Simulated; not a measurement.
Records of electronic-structure calculations.

```
! title: Fe wire along [110], 33 atoms a period: bands along the axis
! method: DFT PBE, plane waves, PAW; relaxation of a wire's period; PAW set soft_1 (and 1 further level or step)
! program: unnamed code
! settings of one run: cutoff 420 eV, 1×1×20 k-mesh, Fermi-Dirac occupations, smearing width 0.05 eV, collinear spin, PAW set soft 1, starting moments on Fe, summing to 79.2 μB
! cost: 2 runs, 66 min in all on 4 threads of Arm Neoverse V1, shared host (the runs of this entry)
! notes: The run is spin-polarised, with a total moment of 85.32 μB a cell (absolute 88.68). Values taken over the cell’s volume include its vacuum. No search over magnetic orders was made; another may lie lower.
! cell length, PBE: 3.889 Å
! absolute moment, PBE: 88.7 μB
! ballistic conductance by band crossings, a lower bound, PBE: 10 G₀
CELL_PARAMETERS angstrom
18.12000 0.00000 0.00000
0.00000 14.80400 0.00000
0.00000 0.00000 3.88910
ATOMIC_POSITIONS crystal
Fe 0.18459 0.50002 0.00000
Fe 0.25836 0.37072 0.00000
Fe 0.34398 0.23652 0.00000
Fe 0.34012 0.50002 0.00000
Fe 0.42032 0.36553 0.00000
Fe 0.50000 0.22963 0.00000
Fe 0.50000 0.50002 0.00000
Fe 0.57968 0.36553 0.00000
Fe 0.65602 0.23652 0.00000
Fe 0.65988 0.50002 0.00000
Fe 0.74164 0.37072 0.00000
Fe 0.81541 0.50002 0.00000
Fe 0.25980 0.50002 0.50000
Fe 0.33961 0.36004 0.50000
Fe 0.33961 0.63999 0.50000
Fe 0.42236 0.23015 0.50000
Fe 0.41944 0.50002 0.50000
Fe 0.42236 0.76988 0.50000
Fe 0.50000 0.36492 0.50000
Fe 0.50000 0.63511 0.50000
Fe 0.57764 0.23015 0.50000
Fe 0.58056 0.50002 0.50000
Fe 0.57764 0.76988 0.50000
Fe 0.66039 0.36004 0.50000
Fe 0.66039 0.63999 0.50000
Fe 0.74020 0.50002 0.50000
Fe 0.25836 0.62931 0.00000
Fe 0.34398 0.76351 0.00000
Fe 0.42032 0.63450 0.00000
Fe 0.50000 0.77040 0.00000
Fe 0.57968 0.63450 0.00000
Fe 0.65602 0.76351 0.00000
Fe 0.74164 0.62931 0.00000
```

[Logs are printed without paths, hosts, clocks, repeated set-up lines and the standing remarks that a program may print on its own settings, such as how far it seeks lower states.]

[Hosts, paths, dates, database ids (printed as entryN), source tags and the programs' standing remarks are cut or masked in the printed files.]
